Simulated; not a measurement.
# Calculated records

## How Cr(100) screens a field

The cell holds 6 atoms: 6 Cr. Cell: a = 2.880 Å, b = 2.880 Å, c = 25.200 Å, α = 90.0°, β = 90.0°, γ = 90.0°. Vacuum lies along c.

```
method                                       : plane-wave DFT, r2SCAN, built-in PAW (and 1 further level or step)
program                                      : unnamed code
settings of one run                          : cutoff 500 eV, 18×18×1 k-mesh, Fermi-Dirac occupations, smearing width 0.1 eV, collinear spin, metal Cr, face 100, 6 layers, starting moments 2 -2 2 -2 2 -2 μB
cost                                         : 9 runs, 22 min in all on 4 threads of Arm Neoverse V2, shared host (the runs of this entry)
notes                                        : The run is spin-polarised, with a total moment of 0.00 μB a cell (absolute 17.37). The program’s warnings: stability check not made and xc potential rough in thin density. The atoms are held at bulk positions with the tabulated experimental lattice constant.
work function                                : 3.73 eV
image plane, upper face                      : 1.87 Å
induced electrons on the upper face over ε₀E : -1.01
equivalent conductor thickness p/(ε₀AE)      : 11.0 Å
```

The induced charge has its centre 1.87 Å outside the outermost atoms; this is the plane from which a capacitor's gap or an image potential counts. The equivalent conductor thickness exceeds the distance between the outer atoms by 3.84 Å, about the sum of the two image-plane distances.

[Logs are printed without paths, hosts, clocks, repeated set-up lines and the standing remarks that a program may print on its own settings, such as how far it seeks lower states.]

[Hosts, paths, dates, database ids (printed as entryN), source tags and the programs' standing remarks are cut or masked in the printed files.]

[Maps of the electrostatic potential energy from the program leave out the sawtooth potential of an applied field or a dipole correction, so their vacuum need not be flat; planar profiles and work functions include it.]
